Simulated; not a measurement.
# The 1T-IrSe2 bilayer (AA) between two gates, part 2 of 3

How do the bands of the 1T-IrSe2 bilayer (AA) follow a displacement field between two gates?

Plane-wave DFT, PBE-D3(BJ), built-in PAW (the session's first sound run).

So far. Step 2 (Relaxing the slab): The lattice constant a goes from 3.560 to 3.667 Å.

## Step 3: Gated layer, displacement field 0, start network

The slab is cut off from its images along the normal. Two sheets of opposite charge stand for the gates, so the stack stays neutral in a displacement field; barriers ahead of the sheets keep electrons from leaking to them. The uncharged case sets the zero.

The cell differs from the one that the last finished run ended in (c 48.414 → 46.306 Å).

input.yaml

```yaml
crystal:
  lattice:
    - [3.6674949436, 0.0, 0.0]
    - [-1.8337474718, 3.1761437894, 0.0]
    - [0.0, 0.0, 46.3058884917]
  atoms:
    - { symbol: Se, position: [0.6666666667, 0.3333333333, 0.4178734202] }
    - { symbol: Ir, position: [0.0, 0.0, 0.4461248378] }
    - { symbol: Se, position: [0.3333333333, 0.6666666667, 0.4747979587] }
    - { symbol: Se, position: [0.6666666667, 0.3333333333, 0.5252020413] }
    - { symbol: Ir, position: [0.0, 0.0, 0.5538751622] }
    - { symbol: Se, position: [0.3333333333, 0.6666666667, 0.5821265798] }
  periodic: [true, true, false]
  symmetry: { detect: true }
kpoints:
  mp_grid: { grid: [24, 24, 1] }
  band_path:
    path: [[0, 0, 0], [0.5, 0, 0], [0.33333333, 0.33333333, 0], [0, 0, 0]]
    npoints: 16
hamiltonian:
  xc: pbe
  dispersion: d3bj
scf:
  occupations: { method: fermi_dirac, width: 0.02585 }
  convergence: { dr2_threshold: 1.0e-10 }
output:
  forces: true
  eigenvalues: true
  dos: { projected: true, e_range: [-3, 3], de: 0.01 }
  write_potential: true
  write_density: true
  volumetric_format: npy
  elf: true
external_charges:
  - { charge: 0, barrier: 10, axis: 3, height: 31.456, sigma: 0.25 }
  - { charge: 0, barrier: 10, axis: 3, height: 14.85, sigma: 0.25 }
```

Command:

```sh
$ dft run input.yaml --threads 4 --pin off --max-ram 12288MiB --backend cpu --events-out ev --progress --plain --runs-dir out
```

Numbers of over 12 decimals in the logs are rounded to 6 here.

Log:

```text
[...]
Crystal: 6 atoms, lattice volume = 539.394 Å³
Basis set: ecut = 420 eV, 10487 PW (Γ), exchange–correlation on 50×50×640 points (8 copies of the dense FFT grid, shifted against one another)
Bands: 59, of which v1, the nominal top of the filled ones, is band 49 counted from 1 (48 counted from 0)
Symmetry: 12 space group operations
[...]
k-points: 61 of 576
[...]
SCF iter   1: F=—  HF=-45750.499616 eV  |F-HF|=—  |Δ(HF+E_count)|=         —  Δρ=2.01e-3  dr2=2.66e-2  ethr=1.77e-3  ⟨swp⟩=15.3  Hψ=23418  notcnv=0  defer=108
[...]
SCF iter  11: F=-45750.492825 eV  HF=-45750.492825 eV  |F-HF|=8.15e-10  |Δ(HF+E_count)|=   1.46e-9  Δρ=5.74e-8  dr2=4.63e-11  ethr=1.00e-12  ⟨swp⟩=27.3  Hψ=32583  notcnv=0
SCF 1 converged in 11 iterations: F = -45750.492825 eV  dr2 = 4.63e-11
[...]
NSCF: frozen V_eff on 49 k-points
[...]
SCF converged after 11 iterations
Free energy (F): -45750.492825 eV
[...]
Internal energy: -45750.477643 eV  (E = F + TS)
E sigma→0 (E₀):  -45750.485234 eV
Entropy (-TS):   -0.015182 eV (-2.530 meV/atom)
Fermi energy:    -5.223009 eV
[...]
--- Forces (eV/Å), atoms and charges each counted from 1 ---
  atom   1  Se     0.00000000     0.00000000     0.04334260
  atom   2  Ir    -0.00000000    -0.00000000    -0.05232974
  atom   3  Se    -0.00000000    -0.00000000     0.01384476
  atom   4  Se     0.00000000     0.00000000    -0.01384476
  atom   5  Ir     0.00000000     0.00000000     0.05232974
  atom   6  Se    -0.00000000    -0.00000000    -0.04334260
  external charge   1     0.00000000     0.00000000     0.00049117
  external charge   2     0.00000000     0.00000000    -0.00049137
  max |Σ_I F_I| component, the external charges' with the atoms': 1.97e-7 eV/Å
--- Band table (eV; the first three rows and the last of 61) ---
  k-point 0: bands = [... 45 lower, -5.7724, -5.7724, -5.4111, -5.4111, -4.8212, -2.1579, -2.1579, -1.5471, ... 6 higher]
  k-point 1: bands = [... 45 lower, -5.7358, -5.7001, -5.3843, -5.3389, -4.6849, -2.3151, -2.1997, -1.7109, ... 6 higher]
  k-point 2: bands = [... 45 lower, -5.6481, -5.6362, -5.3158, -5.2333, -4.4498, -2.6216, -2.3074, -2.0937, ... 6 higher]
  k-point 60: bands = [... 45 lower, -6.8794, -5.7747, -5.7747, -5.4047, -5.4047, -3.2744, -3.2744, -2.2451, ... 6 higher]
```

Wall time 2 min (4 threads of Arm Neoverse V1, shared host); peak memory 2.1 GiB.

Numbers from this step:

| Item | Value |
| --- | --- |
| energy at zero smearing | -45750.4852 eV |
| potential beyond the upper barrier and gate, less the barrier, from the Fermi level | 5.223 eV |

Running mean over a fixed 2.7 Å (it still follows the layers) of the planar mean; beyond a gate it holds the 10 eV model barrier. Electron's electrostatic potential energy less the Fermi level against z:

```csv
z (Å),electron's electrostatic potential energy less the Fermi level (eV)
4,15.2
6,15.2
8,15.2
10,15.2
12,15.2
14,13.3
16,6.12
18,2.53
20,-7.13
22,-4.20
24,-2.84
26,-7.66
28,1.48
30,5.43
32,12.2
34,15.2
36,15.2
38,15.2
40,15.2
42,15.2
```

The density of states has structure finer than the step of the table below, so its rows give means over 0.1 eV, whole bins alone (the curve runs from -3 to 1.99 eV). Peaks (eV: height): -1.65: 10.9, -1.50: 13.1, -1.30: 14.6, -1.24: 9.02, -0.97: 8.43, 0.05: 9.79, 0.08: 15.6.

Density of states against energy, zero at the Fermi level; means over each step:

```csv
energy (eV),density of states (states/eV a cell)
-2.9,3.46
-2.8,4.10
-2.7,3.67
-2.6,5.08
-2.5,3.97
-2.4,4.37
-2.3,4.39
-2.2,4.72
-2.1,3.03
-2.0,2.13
-1.9,1.91
-1.8,2.13
-1.7,6.33
-1.6,9.73
-1.5,11.2
-1.4,7.00
-1.3,9.27
-1.2,6.19
-1.1,5.84
-1.0,7.24
-0.9,6.64
-0.8,5.77
-0.7,5.46
-0.6,5.16
-0.5,5.14
-0.4,6.32
-0.3,7.09
-0.2,6.14
-0.1,6.50
0.0,6.83
0.1,5.76
0.2,1.83
0.3,2.09
0.4,1.82
0.5,1.25
0.6,1.00
0.7,0.931
0.8,1.25
0.9,0.534
1.0,0
1.1,0
1.2,0
1.3,0
1.4,0
1.5,0
1.6,0
1.7,0.00817
1.8,2.24
1.9,6.13
```

Projected DOS per atom over height of the atomic layer and energy from the Fermi level. Layers: Se Ir Se Se Ir Se from below.

Ten even steps from '_' (0.00 states/eV) to '@' (3.75 states/eV), each cell a mean:
```
..::....::..
____________
____________
____________
____________
____________
____________
__..____..__
::::....::::
::--::::--::
::==::::==::
..--....--..
..==....==..
::==....==::
..##....##..
..@@....@@..
..--____--..
____________
..::....::..
..::....::..
..::....::..
..::....::..
```
Columns: height of the atomic layer (Å) from 19.4 to 27.0 (not evenly spaced); rows upwards: energy from the Fermi level (eV) from -2.98 to 1.97.

The electronic bands at the labelled points (eV, zero at the Fermi level):

```csv
point,band 46,band 47,band 48,band 49,band 50,band 51,band 52,band 53
Γ,-0.55,-0.55,-0.19,-0.19,0.40,3.07,3.07,3.68
halfway,-0.58,-0.36,-0.06,-0.03,0.44,1.75,2.54,2.71
M,-1.30,-1.29,-1.15,-1.10,-1.03,2.67,2.69,3.39
halfway,-1.49,-0.95,-0.80,-0.50,-0.23,2.28,2.40,2.61
K,-1.66,-0.55,-0.55,-0.18,-0.18,1.95,1.95,2.98
halfway,-0.92,-0.37,-0.06,-0.04,0.43,2.04,2.17,2.28
Γ,-0.55,-0.55,-0.19,-0.19,0.40,3.07,3.07,3.68
```

Force by atom:

```csv
atom,x (eV/Å),y (eV/Å),z (eV/Å),size
Se1,0.0000,0.0000,0.0433,0.0433
Ir2,0.0000,0.0000,-0.0523,0.0523
Se3,0.0000,0.0000,0.0138,0.0138
Se4,0.0000,0.0000,-0.0138,0.0138
Ir5,0.0000,0.0000,0.0523,0.0523
Se6,0.0000,0.0000,-0.0433,0.0433
```

ELF in the ca plane at fractional y = 0.000, with atoms of Ir within 0.2 Å of it. It is the smooth field of the valence electrons, not physical close to the nuclei.

Values, 6 rows by 16 columns, each cell a mean:
```
0.00 0.00 0.00 0.00 0.00 0.00 0.06 0.28 0.58 0.48 0.17 0.05 0.27 0.58 0.47 0.18
0.00 0.00 0.00 0.00 0.00 0.05 0.27 0.44 0.34 0.35 0.36 0.16 0.42 0.34 0.37 0.41
0.00 0.00 0.00 0.00 0.01 0.16 0.58 0.61 0.29 0.43 0.56 0.32 0.60 0.28 0.44 0.64
0.00 0.00 0.00 0.00 0.01 0.13 0.51 0.59 0.30 0.42 0.52 0.28 0.58 0.28 0.43 0.60
0.00 0.00 0.00 0.00 0.00 0.02 0.17 0.35 0.42 0.35 0.27 0.11 0.34 0.41 0.36 0.31
0.00 0.00 0.00 0.00 0.00 0.00 0.05 0.29 0.57 0.53 0.16 0.04 0.29 0.57 0.53 0.17
```
Columns run along c (16.0 Å, from fractional 0.26 to 0.60 of the cell), rows up along a (3.7 Å). Atoms in or near the plane, at fractional coordinates: Ir at (0.45, 0.00), Ir at (0.55, 0.00).

Electrostatic potential energy in the ca plane at fractional y = 0.000, with atoms of Ir within 0.2 Å of it. With pseudopotentials it is smooth inside the atoms' cores, unlike the true potential.

Ten even steps from '0' (-65 eV) to '9' (10 eV), each cell a mean:
```
99999999988888888888861000478888887510015788
99999999988888888888874213678888888641247888
99999999988888888888877666778888888776677888
99999999988888888887777777777888877777777778
99999999988888888887777888777788777788887778
99999999988888888887777888777788877788877778
99999999988888888888777777777888887777777788
99999999988888888888876445788888888754467888
99999999988888888888863001578888887620026888
99999999988888888888861000478888887400005788
```
Columns run along c (16.0 Å, from fractional 0.26 to 0.60 of the cell; values clipped at the 3rd and 97th percentile), rows up along a (3.7 Å). Atoms in or near the plane, at fractional coordinates: Ir at (0.45, 0.00), Ir at (0.55, 0.00).

Valence density in the ca plane at fractional y = 0.000, with atoms of Ir within 0.2 Å of it. It is the smooth field of the valence electrons, not physical close to the nuclei.

Ten steps, logarithmic in the rise over the least value, from '0' (0.0 e/Å³) to '9' (8.9 e/Å³), each cell a mean:
```
00000000000000000001248998631100013589985310
00000000000000000011236787432100122468864211
00000000000000000012234454332111123345543321
00000000000000000122333333333221233333333322
00000000000000000123333222333222233322233332
00000000000000000123333222333222233332233332
00000000000000000012333333332211223333333321
00000000000000000011235665432111122356653221
00000000000000000001247998532100113579975210
00000000000000000001258999631100013699986310
```
Columns run along c (16.0 Å, from fractional 0.26 to 0.60 of the cell), rows up along a (3.7 Å). Atoms in or near the plane, at fractional coordinates: Ir at (0.45, 0.00), Ir at (0.55, 0.00).

There is no gap.

## Step 4: Gated layer, displacement field 0.905 V/nm

input.yaml, as its differences from that of step 3:

```diff
@@ -28,3 +28,2 @@
   eigenvalues: true
-  dos: { projected: true, e_range: [-3, 3], de: 0.01 }
   write_potential: true
@@ -32,5 +31,6 @@
   volumetric_format: npy
-  elf: true
 external_charges:
   - { charge: 0, barrier: 10, axis: 3, height: 31.456, sigma: 0.25 }
+  - { charge: -0.005824, axis: 3, height: 32.956, sigma: 0.5 }
   - { charge: 0, barrier: 10, axis: 3, height: 14.85, sigma: 0.25 }
+  - { charge: 0.005824, axis: 3, height: 13.35, sigma: 0.5 }
```

Log:

```text
[...]
Crystal: 6 atoms, lattice volume = 539.394 Å³
Basis set: ecut = 420 eV, 10487 PW (Γ), exchange–correlation on 50×50×640 points (8 copies of the dense FFT grid, shifted against one another)
Bands: 59, of which v1, the nominal top of the filled ones, is band 49 counted from 1 (48 counted from 0)
Symmetry: 6 space group operations
k-points: 61 of 576 (time reversal used)
[...]
SCF iter   1: F=—  HF=-45751.081466 eV  |F-HF|=—  |Δ(HF+E_count)|=         —  Δρ=2.24e-2  dr2=3.52e0  ethr=3.10e-3  ⟨swp⟩=16.2  Hψ=23200  notcnv=0  defer=45
[...]
SCF iter  13: F=-45750.490434 eV  HF=-45750.490434 eV  |F-HF|=8.22e-10  |Δ(HF+E_count)|=   1.11e-9  Δρ=5.35e-8  dr2=2.20e-11  ethr=1.00e-12  ⟨swp⟩=27.5  Hψ=34256  notcnv=0
SCF 1 converged in 13 iterations: F = -45750.490434 eV  dr2 = 2.20e-11
[...]
SCF converged after 13 iterations
Free energy (F): -45750.490434 eV
[...]
Internal energy: -45750.475252 eV  (E = F + TS)
E sigma→0 (E₀):  -45750.482843 eV
Entropy (-TS):   -0.015182 eV (-2.530 meV/atom)
Fermi energy:    -5.223665 eV
[...]
--- Forces (eV/Å), atoms and charges each counted from 1 ---
  atom   1  Se     0.00000000     0.00000000     0.03690927
  atom   2  Ir    -0.00000000    -0.00000000    -0.03990931
  atom   3  Se    -0.00000000    -0.00000000     0.00763165
  atom   4  Se     0.00000000     0.00000000    -0.01996606
  atom   5  Ir     0.00000000     0.00000000     0.06480626
  atom   6  Se    -0.00000000    -0.00000000    -0.04935473
  external charge   1     0.00000000     0.00000000     0.00043651
  external charge   2     0.00000000     0.00000000    -0.00026348
  external charge   3     0.00000000     0.00000000    -0.00055373
  external charge   4     0.00000000     0.00000000     0.00026343
  max |Σ_I F_I| component, the external charges' with the atoms': 1.80e-7 eV/Å
--- Band table (eV; the first three rows and the last of 61) ---
  k-point 0: bands = [... 45 lower, -5.7730, -5.7730, -5.4118, -5.4118, -4.8218, -2.1586, -2.1586, -1.5477, ... 6 higher]
  k-point 1: bands = [... 45 lower, -5.7364, -5.7007, -5.3849, -5.3396, -4.6856, -2.3157, -2.2003, -1.7115, ... 6 higher]
  k-point 2: bands = [... 45 lower, -5.6487, -5.6369, -5.3165, -5.2340, -4.4505, -2.6223, -2.3080, -2.0944, ... 6 higher]
  k-point 60: bands = [... 45 lower, -6.8799, -5.7764, -5.7743, -5.4068, -5.4040, -3.2771, -3.2729, -2.2469, ... 6 higher]
```

Elapsed: 2 min, on 4 threads; peak memory 1.8 GiB; 8 min of CPU time.

Numbers from this step:

```yaml
energy_at_zero_smearing: -45750.4828 eV
potential_beyond_the_upper_barrier_and_gate_less_the_barrier_from_the_fermi_level: 5.660 eV
```

The electronic bands at the labelled points (eV, zero at the Fermi level):

(Unchanged from step 3.)

Force by atom:

```csv
atom,x (eV/Å),y (eV/Å),z (eV/Å),size
Se1,0.0000,0.0000,0.0369,0.0369
Ir2,0.0000,0.0000,-0.0399,0.0399
Se3,0.0000,0.0000,0.0076,0.0076
Se4,0.0000,0.0000,-0.0200,0.0200
Ir5,0.0000,0.0000,0.0648,0.0648
Se6,0.0000,0.0000,-0.0494,0.0494
```

There is no gap.

Of the bands kept, 3 cross the Fermi level on this path.

## Step 5: Gated layer, displacement field 1.81 V/nm

input.yaml, as its differences from that of step 4:

```diff
@@ -33,4 +33,4 @@
   - { charge: 0, barrier: 10, axis: 3, height: 31.456, sigma: 0.25 }
-  - { charge: -0.005824, axis: 3, height: 32.956, sigma: 0.5 }
+  - { charge: -0.011648, axis: 3, height: 32.956, sigma: 0.5 }
   - { charge: 0, barrier: 10, axis: 3, height: 14.85, sigma: 0.25 }
-  - { charge: 0.005824, axis: 3, height: 13.35, sigma: 0.5 }
+  - { charge: 0.011648, axis: 3, height: 13.35, sigma: 0.5 }
```

Log:

```text
[...]
Crystal: 6 atoms, lattice volume = 539.394 Å³
Basis set: ecut = 420 eV, 10487 PW (Γ), exchange–correlation on 50×50×640 points (8 copies of the dense FFT grid, shifted against one another)
Bands: 59, of which v1, the nominal top of the filled ones, is band 49 counted from 1 (48 counted from 0)
Symmetry: 6 space group operations
k-points: 61 of 576 (time reversal used)
[...]
--- Band table (eV; the first three rows and the last of 61) ---
  k-point 0: bands = [... 45 lower, -5.7750, -5.7750, -5.4137, -5.4137, -4.8238, -2.1605, -2.1605, -1.5496, ... 6 higher]
  k-point 1: bands = [... 45 lower, -5.7384, -5.7026, -5.3868, -5.3415, -4.6875, -2.3177, -2.2022, -1.7134, ... 6 higher]
  k-point 2: bands = [... 45 lower, -5.6507, -5.6390, -5.3184, -5.2358, -4.4524, -2.6243, -2.3099, -2.0963, ... 6 higher]
  k-point 60: bands = [... 45 lower, -6.8817, -5.7793, -5.7752, -5.4101, -5.4045, -3.2812, -3.2728, -2.2500, ... 6 higher]
[key lines of the parts left out:]
SCF converged after 13 iterations
Free energy (F): -45750.483259 eV
Fermi energy:    -5.225614 eV
```

Wall time 2 min (4 threads); peak memory 1.8 GiB.

There is no gap.

## Step 6: Gated layer, displacement field 2.71 V/nm

input.yaml, as its differences from that of step 5:

```diff
@@ -33,4 +33,4 @@
   - { charge: 0, barrier: 10, axis: 3, height: 31.456, sigma: 0.25 }
-  - { charge: -0.011648, axis: 3, height: 32.956, sigma: 0.5 }
+  - { charge: -0.017473, axis: 3, height: 32.956, sigma: 0.5 }
   - { charge: 0, barrier: 10, axis: 3, height: 14.85, sigma: 0.25 }
-  - { charge: 0.011648, axis: 3, height: 13.35, sigma: 0.5 }
+  - { charge: 0.017473, axis: 3, height: 13.35, sigma: 0.5 }
```

Log:

```text
[...]
Crystal: 6 atoms, lattice volume = 539.394 Å³
Basis set: ecut = 420 eV, 10487 PW (Γ), exchange–correlation on 50×50×640 points (8 copies of the dense FFT grid, shifted against one another)
Bands: 59, of which v1, the nominal top of the filled ones, is band 49 counted from 1 (48 counted from 0)
Symmetry: 6 space group operations
k-points: 61 of 576 (time reversal used)
[...]
--- Band table (eV; the first three rows and the last of 61) ---
  k-point 0: bands = [... 45 lower, -5.7782, -5.7782, -5.4169, -5.4169, -4.8271, -2.1637, -2.1637, -1.5528, ... 6 higher]
  k-point 1: bands = [... 45 lower, -5.7416, -5.7057, -5.3900, -5.3446, -4.6908, -2.3210, -2.2054, -1.7166, ... 6 higher]
  k-point 2: bands = [... 45 lower, -5.6539, -5.6425, -5.3216, -5.2388, -4.4557, -2.6278, -2.3131, -2.0996, ... 6 higher]
  k-point 60: bands = [... 45 lower, -6.8847, -5.7836, -5.7773, -5.4147, -5.4063, -3.2865, -3.2739, -2.2544, ... 6 higher]
[key lines of the parts left out:]
SCF converged after 13 iterations
Free energy (F): -45750.471299 eV
Fermi energy:    -5.228871 eV
```

The job ended after 2.1 min (4 threads; peak memory 1.8 GiB; 8.1 min of CPU time).

The electronic bands at the labelled points (eV, zero at the Fermi level):

```csv
point,band 46,band 47,band 48,band 49,band 50,band 51,band 52,band 53
Γ,-0.55,-0.55,-0.19,-0.19,0.40,3.07,3.07,3.68
halfway,-0.58,-0.36,-0.06,-0.03,0.44,1.74,2.54,2.71
M,-1.30,-1.29,-1.14,-1.10,-1.03,2.67,2.69,3.39
halfway,-1.49,-0.95,-0.80,-0.50,-0.23,2.28,2.40,2.61
K,-1.66,-0.55,-0.55,-0.19,-0.18,1.94,1.96,2.97
halfway,-0.92,-0.37,-0.07,-0.04,0.43,2.04,2.17,2.28
Γ,-0.55,-0.55,-0.19,-0.19,0.40,3.07,3.07,3.68
```

There is no gap.

Of the bands kept, 3 cross the Fermi level on this path.

## Step 7: Gated layer, displacement field 3.62 V/nm

input.yaml, as its differences from that of step 6:

```diff
@@ -28,2 +28,3 @@
   eigenvalues: true
+  dos: { projected: true, e_range: [-3, 3], de: 0.01 }
   write_potential: true
@@ -31,6 +32,7 @@
   volumetric_format: npy
+  elf: true
 external_charges:
   - { charge: 0, barrier: 10, axis: 3, height: 31.456, sigma: 0.25 }
-  - { charge: -0.017473, axis: 3, height: 32.956, sigma: 0.5 }
+  - { charge: -0.023297, axis: 3, height: 32.956, sigma: 0.5 }
   - { charge: 0, barrier: 10, axis: 3, height: 14.85, sigma: 0.25 }
-  - { charge: 0.017473, axis: 3, height: 13.35, sigma: 0.5 }
+  - { charge: 0.023297, axis: 3, height: 13.35, sigma: 0.5 }
```

Log:

```text
[...]
Crystal: 6 atoms, lattice volume = 539.394 Å³
Basis set: ecut = 420 eV, 10487 PW (Γ), exchange–correlation on 50×50×640 points (8 copies of the dense FFT grid, shifted against one another)
Bands: 59, of which v1, the nominal top of the filled ones, is band 49 counted from 1 (48 counted from 0)
Symmetry: 6 space group operations
k-points: 61 of 576 (time reversal used)
[...]
--- Band table (eV; the first three rows and the last of 61) ---
  k-point 0: bands = [... 45 lower, -5.7827, -5.7827, -5.4214, -5.4214, -4.8318, -2.1682, -2.1682, -1.5573, ... 6 higher]
  k-point 1: bands = [... 45 lower, -5.7461, -5.7101, -5.3945, -5.3490, -4.6954, -2.3257, -2.2099, -1.7211, ... 6 higher]
  k-point 2: bands = [... 45 lower, -5.6584, -5.6473, -5.3261, -5.2430, -4.4602, -2.6327, -2.3176, -2.1042, ... 6 higher]
  k-point 60: bands = [... 45 lower, -6.8888, -5.7891, -5.7808, -5.4205, -5.4094, -3.2932, -3.2764, -2.2601, ... 6 higher]
[key lines of the parts left out:]
SCF converged after 13 iterations
Free energy (F): -45750.454562 eV
Fermi energy:    -5.233441 eV
```

Elapsed: 2.1 min, on 4 threads; peak memory 2 GiB; 8.2 min of CPU time.

Running mean over a fixed 2.7 Å (it still follows the layers) of the planar mean; beyond a gate it holds the 10 eV model barrier. Table of electron's electrostatic potential energy less the Fermi level by z:

```csv
z (Å),electron's electrostatic potential energy less the Fermi level (eV)
4,13.5
5,13.5
6,13.5
7,13.5
8,13.5
9,13.5
10,13.5
11,13.5
12,13.5
13,13.6
14,11.9
15,8.54
16,5.34
17,4.47
18,2.34
19,-1.96
20,-7.13
21,-7.69
22,-4.19
23,-1.39
24,-2.85
25,-7.23
26,-7.66
27,-3.74
28,1.62
29,4.82
30,6.12
31,9.61
32,13.6
33,16.7
34,17.0
35,17.0
36,17.0
37,17.0
38,17.0
39,17.0
40,17.0
41,17.0
42,17.0
```

There is no gap.

[end of part 2 of 3]

[Logs are printed without paths, hosts, clocks, repeated set-up lines and the standing remarks that a program may print on its own settings, such as how far it seeks lower states.]

[Hosts, paths, dates, database ids (printed as entryN), source tags and the programs' standing remarks are cut or masked in the printed files.]

[Maps of the electrostatic potential energy from the program leave out the sawtooth potential of an applied field or a dipole correction, so their vacuum need not be flat; planar profiles and work functions include it.]
